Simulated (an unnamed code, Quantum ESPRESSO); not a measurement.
# honeycomb AlP, layer by layer, part 6 of 8

Aim: screening, gap and ionisation potential of honeycomb AlP against the number of layers.

Quantum ESPRESSO 7.5; plane-wave DFT, PBE, GBRV ultrasoft pseudopotentials; geometry by the unnamed code with PAW datasets.

So far. Step 13 (Potential by pp.x, 2 layers): The slope in the vacuum is 0.100 eV/Å for an applied 0.10 V/Å, as it should be. Step 14 (Band structure, 2 layers: no field): Along this path the valence top lies at Γ and the conduction bottom at M.

### 16. Geometry from the unnamed code, 3 layers

Level of this step: plane-wave DFT, PBE-D3(BJ), unnamed-code PAW (unnamed code).

System of this step: honeycomb AlP, 3 layers, AA' stacking. The cell holds 6 atoms: 3 P and 3 Al. Cell: a = 3.940 Å, b = 3.940 Å, c = 24.500 Å, α = 90.0°, β = 90.0°, γ = 120.0°. It derives from AlP. Vacuum lies along c.

input.yaml

```yaml
crystal:
  lattice:
    - [3.94, 0.0, 0.0]
    - [-1.97, 3.4121400909, 0.0]
    - [0.0, 0.0, 24.5]
  atoms:
    - { symbol: P, position: [0.6666666667, 0.3333333333, 0.3469387755] }
    - { symbol: Al, position: [0.3333333333, 0.6666666667, 0.3591836735] }
    - { symbol: P, position: [0.3333333333, 0.6666666667, 0.493877551] }
    - { symbol: Al, position: [0.6666666667, 0.3333333333, 0.506122449] }
    - { symbol: P, position: [0.6666666667, 0.3333333333, 0.6408163265] }
    - { symbol: Al, position: [0.3333333333, 0.6666666667, 0.6530612245] }
kpoints:
  mp_grid: { grid: [6, 6, 1] }
hamiltonian:
  xc: pbe
  dispersion: d3bj
scf:
  occupations: { method: fermi_dirac, width: 0.05 }
  convergence: { dr2_threshold: 1.0e-08 }
efield:
  axis: 3
  dipole_correction: true
  ramp_position: 0.97
  ramp_width: 0.04
relax:
  f_tol: 0.01
  cell: { fix: [c, alpha, beta] }
output:
  write_potential: true
  write_density: true
  volumetric_format: npy
```

Command:

```bash
$ dft run input.yaml --threads 2 --pin off --max-ram 4096MiB --backend cpu --events-out ev --progress --plain --runs-dir out
```

Numbers of over 12 decimals in the logs are rounded to 6 here.

The program printed:

```text
[...]
Crystal: 6 atoms, lattice volume = 329.374 Å³
Basis set: ecut = 420 eV, 6525 PW (Γ), exchange–correlation on 54×54×360 points (8 copies of the dense FFT grid, shifted against one another)
Bands: 18, of which v1, the nominal top of the filled ones, is band 12 counted from 1 (11 counted from 0)
Symmetry: 6 space group operations
[...]
k-points: 7 of 36 (time reversal used)
[...]
SCF iter   1: F=—  HF=-3881.837116 eV  |F-HF|=—  |Δ(HF+E_count)|=         —  Δρ=2.08e-3  dr2=3.47e-1  ethr=1.77e-3  p=0.101 e·Å  D=5.55e-2 V/Å  ΔV_dip=-1.36 eV  dr2_dipole=1.88e-1  V_vac-E_F(+/−)=3.52/4.88 eV  ⟨swp⟩=12.3  Hψ=1112  notcnv=0
[...]
SCF iter  16: F=-3881.778999 eV  HF=-3881.778999 eV  |F-HF|=4.94e-10  |Δ(HF+E_count)|=   6.50e-9  Δρ=2.77e-7  dr2=6.27e-10  ethr=4.17e-11  p=0.187 e·Å  D=1.03e-1 V/Å  ΔV_dip=-2.51 eV  dr2_dipole=9.21e-11  V_vac-E_F(+/−)=3.08/5.59 eV  ⟨swp⟩=8.7  Hψ=892  notcnv=0
SCF 1 converged in 16 iterations: F = -3881.778999 eV  dr2 = 6.27e-10
[...]
relax step   1: F+E_penalty+E_count = -3881.77899935 eV  Δ(F+E_penalty+E_count) = +0.000e0 eV  max|allowed force component| = 4.233e-1 eV/Å  Δτ_max = 0.0000 Å  P = -0.952 GPa  Ω = 329.374 Å³  fix = [c, alpha, beta]  reactions: c -1.629 GPa  (16 SCF iters, accepted)
Crystal: 6 atoms, lattice volume = 327.173 Å³
Basis set: ecut = 420 eV, 6489 PW (Γ), exchange–correlation on 54×54×360 points (8 copies of the dense FFT grid, shifted against one another)
[...]
SCF iter  10: F=-3881.974915 eV  HF=-3881.974915 eV  |F-HF|=1.84e-9  |Δ(HF+E_count)|=   6.28e-9  Δρ=9.79e-7  dr2=8.63e-9  ethr=4.17e-11  p=0.190 e·Å  D=1.05e-1 V/Å  ΔV_dip=-2.58 eV  dr2_dipole=2.26e-10  V_vac-E_F(+/−)=3.10/5.68 eV  ⟨swp⟩=8.9  Hψ=945  notcnv=0
SCF 2 converged in 10 iterations: F = -3881.974915 eV  dr2 = 8.63e-9
[...]
relax step   2: F+E_penalty+E_count = -3881.97491472 eV  Δ(F+E_penalty+E_count) = -1.959e-1 eV  max|allowed force component| = 4.811e-1 eV/Å  Δτ_max = 0.1948 Å  P = -0.608 GPa  Ω = 327.173 Å³  energy of the carried Pulay correction = +1.588e-4 eV  fix = [c, alpha, beta]  reactions: c -1.760 GPa  (10 SCF iters, accepted)
Crystal: 6 atoms, lattice volume = 326.790 Å³
[...]
SCF iter  12: F=-3882.186894 eV  HF=-3882.186894 eV  |F-HF|=1.08e-9  |Δ(HF+E_count)|=   1.19e-9  Δρ=1.77e-7  dr2=2.62e-10  ethr=4.17e-11  p=0.195 e·Å  D=1.08e-1 V/Å  ΔV_dip=-2.64 eV  dr2_dipole=3.39e-12  V_vac-E_F(+/−)=3.13/5.77 eV  ⟨swp⟩=9.6  Hψ=795  notcnv=0
SCF 3 converged in 12 iterations: F = -3882.186894 eV  dr2 = 2.62e-10
[...]
relax step   3: F+E_penalty+E_count = -3882.18689426 eV  Δ(F+E_penalty+E_count) = -2.120e-1 eV  max|allowed force component| = 5.201e-1 eV/Å  Δτ_max = 0.1949 Å  P = -0.403 GPa  Ω = 326.790 Å³  energy of the carried Pulay correction = +1.865e-4 eV  fix = [c, alpha, beta]  reactions: c -1.757 GPa  (12 SCF iters, accepted)
[... from here on, the SCF cycles and remarks between the steps are left out ...]
relax step   4: F+E_penalty+E_count = -3882.38799818 eV  Δ(F+E_penalty+E_count) = -2.011e-1 eV  max|allowed force component| = 5.984e-1 eV/Å  Δτ_max = 0.1949 Å  P = -0.209 GPa  Ω = 327.533 Å³  energy of the carried Pulay correction = +1.327e-4 eV  fix = [c, alpha, beta]  reactions: c -1.513 GPa  (10 SCF iters, accepted)
relax step   5: F+E_penalty+E_count = -3882.57144520 eV  Δ(F+E_penalty+E_count) = -1.834e-1 eV  max|allowed force component| = 7.809e-1 eV/Å  Δτ_max = 0.1949 Å  P = -0.185 GPa  Ω = 329.234 Å³  energy of the carried Pulay correction = +1.005e-5 eV  fix = [c, alpha, beta]  reactions: c -1.170 GPa  (9 SCF iters, accepted)
relax step   6: F+E_penalty+E_count = -3882.76362458 eV  Δ(F+E_penalty+E_count) = -1.922e-1 eV  max|allowed force component| = 9.267e-1 eV/Å  Δτ_max = 0.1946 Å  P = -0.254 GPa  Ω = 330.915 Å³  energy of the carried Pulay correction = -1.106e-4 eV  fix = [c, alpha, beta]  reactions: c -0.808 GPa  (8 SCF iters, accepted)
relax step   7: F+E_penalty+E_count = -3882.94526999 eV  Δ(F+E_penalty+E_count) = -1.816e-1 eV  max|allowed force component| = 6.877e-1 eV/Å  Δτ_max = 0.1944 Å  P = -0.269 GPa  Ω = 332.037 Å³  energy of the carried Pulay correction = -1.907e-4 eV  fix = [c, alpha, beta]  reactions: c -0.181 GPa  (8 SCF iters, accepted)
relax step   8: F+E_penalty+E_count = -3883.02251862 eV  Δ(F+E_penalty+E_count) = -7.725e-2 eV  max|allowed force component| = 4.580e-1 eV/Å  Δτ_max = 0.1950 Å  P = -0.175 GPa  Ω = 331.460 Å³  energy of the carried Pulay correction = -1.495e-4 eV  fix = [c, alpha, beta]  reactions: c +0.647 GPa  (9 SCF iters, accepted)
relax step   9: F+E_penalty+E_count = -3883.07116040 eV  Δ(F+E_penalty+E_count) = -4.864e-2 eV  max|allowed force component| = 1.048e-1 eV/Å  Δτ_max = 0.1530 Å  P = +0.237 GPa  Ω = 320.584 Å³  energy of the carried Pulay correction = +6.405e-4 eV  fix = [c, alpha, beta]  reactions: c -0.060 GPa  (12 SCF iters, accepted)
relax step  10: F+E_penalty+E_count = -3883.07329270 eV  Δ(F+E_penalty+E_count) = -2.132e-3 eV  max|allowed force component| = 1.568e-1 eV/Å  Δτ_max = 0.0489 Å  P = -0.097 GPa  Ω = 323.674 Å³  energy of the carried Pulay correction = +4.134e-4 eV  fix = [c, alpha, beta]  reactions: c -0.047 GPa  (8 SCF iters, accepted)
relax step  11: F+E_penalty+E_count = -3883.07527341 eV  Δ(F+E_penalty+E_count) = -1.981e-3 eV  max|allowed force component| = 6.919e-2 eV/Å  Δτ_max = 0.0375 Å  P = +0.050 GPa  Ω = 324.300 Å³  energy of the carried Pulay correction = +3.676e-4 eV  fix = [c, alpha, beta]  reactions: c +0.036 GPa  (8 SCF iters, accepted)
relax step  12: F+E_penalty+E_count = -3883.07675771 eV  Δ(F+E_penalty+E_count) = -1.484e-3 eV  max|allowed force component| = 1.912e-2 eV/Å  Δτ_max = 0.0323 Å  P = -0.024 GPa  Ω = 323.989 Å³  energy of the carried Pulay correction = +3.903e-4 eV  fix = [c, alpha, beta]  reactions: c -0.016 GPa  (7 SCF iters, accepted)
relax step  13: F+E_penalty+E_count = -3883.07684687 eV  Δ(F+E_penalty+E_count) = -8.916e-5 eV  max|allowed force component| = 4.221e-3 eV/Å  Δτ_max = 0.0039 Å  P = -0.006 GPa  Ω = 323.858 Å³  energy of the carried Pulay correction = +3.999e-4 eV  fix = [c, alpha, beta]  reactions: c -0.004 GPa  (6 SCF iters, accepted)
[...]
SCF iter   4: F=-3883.076489 eV  HF=-3883.076489 eV  |F-HF|=8.39e-10  |Δ(HF+E_count)|=   2.20e-9  Δρ=2.58e-7  dr2=3.04e-10  ethr=4.17e-11  p=0.114 e·Å  D=6.39e-2 V/Å  ΔV_dip=-1.57 eV  dr2_dipole=7.46e-17  V_vac-E_F(+/−)=4.36/5.93 eV  ⟨swp⟩=10.9  Hψ=1077  notcnv=0
SCF 14 converged in 4 iterations: F = -3883.076489 eV  dr2 = 3.04e-10
relax step  14: F+E_penalty+E_count = -3883.07648927 eV  Δ(F+E_penalty+E_count) = +3.576e-4 eV  max|allowed force component| = 4.226e-3 eV/Å  Δτ_max = 0.0000 Å  P = -0.008 GPa  Ω = 323.858 Å³  fix = [c, alpha, beta]  reactions: c -0.005 GPa  stress off target by 9.27e-3 GPa on what of the cell is left free  SCF on the basis re-selected at this cell (its energy is not comparable with the rows above)  (4 SCF iters)
[...]
SCF converged after 4 iterations
Free energy (F): -3883.076489 eV
[...]
Internal energy: -3883.072983 eV  (E = F + TS)
E sigma→0 (E₀):  -3883.074736 eV
Entropy (-TS):   -0.003506 eV (-0.584 meV/atom)
Fermi energy:    -0.998424 eV
Dipole field:    D = 0.063924 V/Å  (p = 0.114409 e·Å, saw-weighted, corrected)
Work function:   Φ+ = 4.3603 eV   Φ− = 5.9264 eV
[...]
--- Forces (eV/Å), atoms counted from 1 ---
  atom   1  P      0.00000000    -0.00000000     0.00177820
  atom   2  Al     0.00000000     0.00000000     0.00022636
  atom   3  P      0.00000000     0.00000000     0.00082940
  atom   4  Al     0.00000000    -0.00000000    -0.00422640
  atom   5  P      0.00000000    -0.00000000     0.00169553
  atom   6  Al     0.00000000     0.00000000    -0.00030609
  max |Σ_I F_I| component: 2.99e-6 eV/Å
--- Stress (GPa, compression-positive) ---
       -0.009274       0.000000       0.000000
        0.000000      -0.009274      -0.000000
        0.000000      -0.000000      -0.005309
  P = ⅓ Tr σ = -0.0080 GPa (-0.080 kbar)
--- Band table (eV; the first three rows and the last of 7) ---
  k-point 0: bands = [... 8 lower, -2.7254, -1.7803, -1.5596, -1.5596, -0.5026, 1.1010, 1.6741, 1.6741, ... 2 higher]
  k-point 1: bands = [... 8 lower, -2.9682, -2.8196, -1.8754, -1.5837, 0.2127, 1.5262, 1.8151, 2.1351, ... 2 higher]
  k-point 2: bands = [... 8 lower, -3.4092, -3.1622, -2.3699, -1.5662, -0.5719, 0.9196, 1.5347, 1.8455, ... 2 higher]
  k-point 6: bands = [... 8 lower, -4.1738, -3.9150, -3.7083, -1.1217, 0.9231, 0.9322, 2.2946, 3.4301, ... 2 higher]
--- Relaxed structure (13 steps of the walk, 13 accepted, 1 SCFs on fresh bases) ---
[...]
cell:  # Å, volume = 323.8576 Å³
    - [3.906867, 0, 0]
    - [-1.953434, 3.383446, 0]
    - [0, 0, 24.5]
  atoms:
    - { symbol: P, position: [0.666667, 0.333333, 0.368937] }
    - { symbol: Al, position: [0.333333, 0.666667, 0.386647] }
    - { symbol: P, position: [0.333333, 0.666667, 0.496235] }
    - { symbol: Al, position: [0.666667, 0.333333, 0.522167] }
    - { symbol: P, position: [0.666667, 0.333333, 0.625932] }
    - { symbol: Al, position: [0.333333, 0.666667, 0.600081] }
```

The job ended after 58 s (2 threads of Arm Neoverse N1, shared host; peak memory 0.48 GiB).

Relaxation path:

| step | energy less that of the first step (eV) | largest force component (eV/Å) | pressure (GPa) | volume (Å³) |
| --- | --- | --- | --- | --- |
| 1 | 0.0000 | 0.4233 | -0.95 | 329.37 |
| 2 | -0.1959 | 0.4811 | -0.61 | 327.17 |
| 3 | -0.4079 | 0.5201 | -0.40 | 326.79 |
| 4 | -0.6090 | 0.5984 | -0.21 | 327.53 |
| 5 | -0.7924 | 0.7809 | -0.18 | 329.23 |
| 6 | -0.9846 | 0.9267 | -0.25 | 330.92 |
| 7 | -1.1663 | 0.6877 | -0.27 | 332.04 |
| 8 | -1.2435 | 0.4580 | -0.17 | 331.46 |
| 9 | -1.2922 | 0.1048 | 0.24 | 320.58 |
| 10 | -1.2943 | 0.1568 | -0.10 | 323.67 |
| 11 | -1.2963 | 0.0692 | 0.05 | 324.30 |
| 12 | -1.2978 | 0.0191 | -0.02 | 323.99 |
| 13 | -1.2978 | 0.0042 | -0.01 | 323.86 |
| 14* | -1.2975 | 0.0042 | -0.01 | 323.86 |

Relaxation steps marked * repeat the geometry before them on a plane-wave basis chosen anew for their cell, so energy and pressure can jump there.

| cell as run | before | after | change |
| --- | --- | --- | --- |
| a (Å) | 3.940 | 3.907 | -0.8 % |
| b (Å) | 3.940 | 3.907 | -0.8 % |

The atoms that moved most (Å, along periodic axes as changes of fractional coordinates times the final cell, across vacuum about the mean position):

| atom | dx | dy | dz | length |
| --- | --- | --- | --- | --- |
| Al6 | 0.000 | 0.000 | -1.298 | 1.298 |
| Al2 | 0.000 | 0.000 | 0.673 | 0.673 |
| P1 | 0.000 | 0.000 | 0.539 | 0.539 |
| Al4 | 0.000 | 0.000 | 0.393 | 0.393 |
| P5 | 0.000 | 0.000 | -0.365 | 0.365 |
| P3 | 0.000 | 0.000 | 0.058 | 0.058 |

The relaxed structure:

```xyz
6
Lattice="3.9069 0.0000 0.0000 -1.9534 3.3834 0.0000 0.0000 0.0000 24.5000" Properties=species:S:1:pos:R:3
P     1.9534    1.1278    9.0390
Al    0.0000    2.2556    9.4729
P     0.0000    2.2556   12.1578
Al    1.9534    1.1278   12.7931
P     1.9534    1.1278   15.3353
Al    0.0000    2.2556   14.7020
```

Read from the output:

```
free energy                                                      : -3883.0765 eV
energy at zero smearing                                          : -3883.0747 eV
smearing term TS                                                 : 0.003506 eV
Fermi energy                                                     : -0.9984 eV
gap by band count                                                : 0.2661 eV
dipole along the normal                                          : 0.1144 e·Å
vacuum level at the upper face over a Fermi level inside the gap : 4.360 eV
vacuum level at the lower face over a Fermi level inside the gap : 5.926 eV
```

### 17. SCF with pw.x, 3 layers: no field

Level of this step: plane-wave DFT, PBE, GBRV ultrasoft pseudopotentials (Quantum ESPRESSO 7.5).

n3.f0.in

```
&control
  prefix = 'n3.f0'
  outdir = './out'
  pseudo_dir = './pseudo'
  calculation = 'scf'
  tprnfor = .true.
  tefield = .true.
  dipfield = .true.
/
&system
  ibrav = 0
  nat = 6
  ntyp = 2
  ecutwfc = 40
  ecutrho = 200
  occupations = 'smearing'
  smearing = 'fd'
  degauss = 0.004
  edir = 3
  emaxpos = 0.97
  eopreg = 0.04
  eamp = 0.0
  nbnd = 16
/
&electrons
  conv_thr = 1e-09
  mixing_beta = 0.4
  electron_maxstep = 120
  mixing_mode = 'plain'
/
ATOMIC_SPECIES
  P   30.9738  p_pbe_v1.5.uspp.F.UPF
  Al  26.9815  al_pbe_v1.uspp.F.UPF
CELL_PARAMETERS angstrom
  3.90686731990912 0.00000000000000 -0.00000000000000
  -1.95343365995456 3.38344634825653 -0.00000000000000
  -0.00000000000000 -0.00000000000000 24.50000000000000
ATOMIC_POSITIONS crystal
  P   0.666666666667 0.333333333333 0.368937150308
  Al  0.333333333333 0.666666666667 0.386647223546
  P   0.333333333333 0.666666666667 0.496235353293
  Al  0.666666666667 0.333333333333 0.522166653387
  P   0.666666666667 0.333333333333 0.625932257179
  Al  0.333333333333 0.666666666667 0.600081362286
K_POINTS automatic
  6 6 1 0 0 0
```

Command:

```bash
$ OMP_NUM_THREADS=1 mpirun -n 2 pw.x -nk 2 -in n3.f0.in > n3.f0.out
```

The program printed:

```text
[banner, memory and clock lines left out]
Program PWSCF v.7.5 starts
[...]
number of electrons       =        24.00
     number of Kohn-Sham states=           16
     kinetic-energy cutoff     =      40.0000  Ry
     charge density cutoff     =     200.0000  Ry
[...]
number of k points=    20  Fermi-Dirac smearing, width (Ry)=  0.0040
[...]
Dense  grid:   104381 G-vectors     FFT dimensions: (  36,  36, 216)
[...]
negative rho (up, down):  2.324E-04 0.000E+00
[...]
Starting wfcs are   24 randomized atomic wfcs
[...]
negative rho (up, down):  2.419E-04 0.000E+00
[...]
estimated scf accuracy    <       0.40551885 Ry
[...]
negative rho (up, down):  2.873E-04 0.000E+00
[...]
estimated scf accuracy    <      13.32387519 Ry
[...]
negative rho (up, down):  3.068E-04 0.000E+00
[...]
estimated scf accuracy    <       0.26496550 Ry
[...]
negative rho (up, down):  3.227E-04 0.000E+00
[...]
estimated scf accuracy    <       0.12791755 Ry
[...]
negative rho (up, down):  3.425E-04 0.000E+00
[...]
estimated scf accuracy    <       0.08237374 Ry
[...]
negative rho (up, down):  3.512E-04 0.000E+00
[...]
estimated scf accuracy    <       0.01592486 Ry
[...]
negative rho (up, down):  3.596E-04 0.000E+00
[...]
estimated scf accuracy    <       0.00584920 Ry
[...]
negative rho (up, down):  3.666E-04 0.000E+00
[...]
estimated scf accuracy    <       0.00088329 Ry
[...]
negative rho (up, down):  3.696E-04 0.000E+00
[...]
estimated scf accuracy    <       0.00001754 Ry
[...]
negative rho (up, down):  3.703E-04 0.000E+00
[...]
estimated scf accuracy    <       0.00007780 Ry
[...]
negative rho (up, down):  3.705E-04 0.000E+00
[...]
estimated scf accuracy    <       0.00001372 Ry
[...]
negative rho (up, down):  3.711E-04 0.000E+00
[...]
estimated scf accuracy    <       0.00000133 Ry
[...]
negative rho (up, down):  3.712E-04 0.000E+00
[...]
estimated scf accuracy    <       0.00000045 Ry
[...]
negative rho (up, down):  3.713E-04 0.000E+00
[...]
estimated scf accuracy    <          4.6E-09 Ry
[...]
negative rho (up, down):  3.714E-04 0.000E+00
[...]
estimated scf accuracy    <       0.00000002 Ry
[...]
negative rho (up, down):  3.714E-04 0.000E+00
[...]
Total length         44.4464 bohr
[...]
estimated scf accuracy    <          2.5E-09 Ry
[...]
negative rho (up, down):  3.714E-04 0.000E+00
[...]
Computed dipole along edir(3) :
        Dipole                0.2154 Ry au,          0.5474 Debye
        Dipole field          0.0012 Ry au,
        Potential amp.       -0.1101 Ry
        Total length         44.4464 bohr
[...]
the Fermi energy is    -1.0149 ev
!    total energy              =     -66.82595581 Ry
     estimated scf accuracy    <          6.4E-10 Ry
     smearing contrib. (-TS)   =      -0.00034011 Ry
     internal energy E=F+TS    =     -66.82561570 Ry
[...]
one-electron contribution =    -485.60120230 Ry
     hartree contribution      =     247.54893690 Ry
     xc contribution           =     -30.66184341 Ry
     ewald contribution        =     201.88822645 Ry
     electric field correction =       0.00026666 Ry
     convergence has been achieved in  17 iterations
     negative rho (up, down):  3.714E-04 0.000E+00
[...]
Total force =     0.007284     Total SCF correction =     0.000059
[...]
```

Numbers from this step:

* free energy: -909.2134 eV
* energy at zero smearing: -909.2111 eV
* Fermi energy: -1.015 eV
* dipole along the normal: 0.1140 e·Å
* valence top, on the run's zero: -1.136 eV
* conduction bottom, on the run's zero: -0.8731 eV
* gap by band count: 0.2632 eV

### 18. Electrostatic potential, 3 layers

n3.f0.pot.in

```
&inputpp
  prefix = 'n3.f0'
  outdir = './out'
  filplot = 'n3.f0.pot.dat'
  plot_num = 11
/
```

Command:

```bash
$ OMP_NUM_THREADS=1 mpirun -n 2 pp.x -in n3.f0.pot.in > n3.f0.pot.out
```

Read from the output:

| Quantity | Value |
| --- | --- |
| slope of the potential above | 2.55e-5 eV/Å |
| upper vacuum line continued to the top atoms, over the valence top | 4.486 eV |
| slope of the potential below | -2.53e-5 eV/Å |
| lower vacuum line continued to the bottom atoms, over the valence top | 6.046 eV |
| vacuum level at the upper face over the valence top of the mesh | 4.486 eV |
| vacuum level at the lower face over the valence top of the mesh | 6.046 eV |

(Continued in part 7 of 8.)

[Logs are printed without paths, hosts, clocks, repeated set-up lines and the standing remarks that a program may print on its own settings, such as how far it seeks lower states.]

[Hosts, paths, dates, database ids (printed as entryN), source tags and the programs' standing remarks are cut or masked in the printed files.]

[Maps of the electrostatic potential energy from the unnamed code leave out the sawtooth potential of an applied field or a dipole correction, so their vacuum need not be flat; planar profiles and work functions include it.]
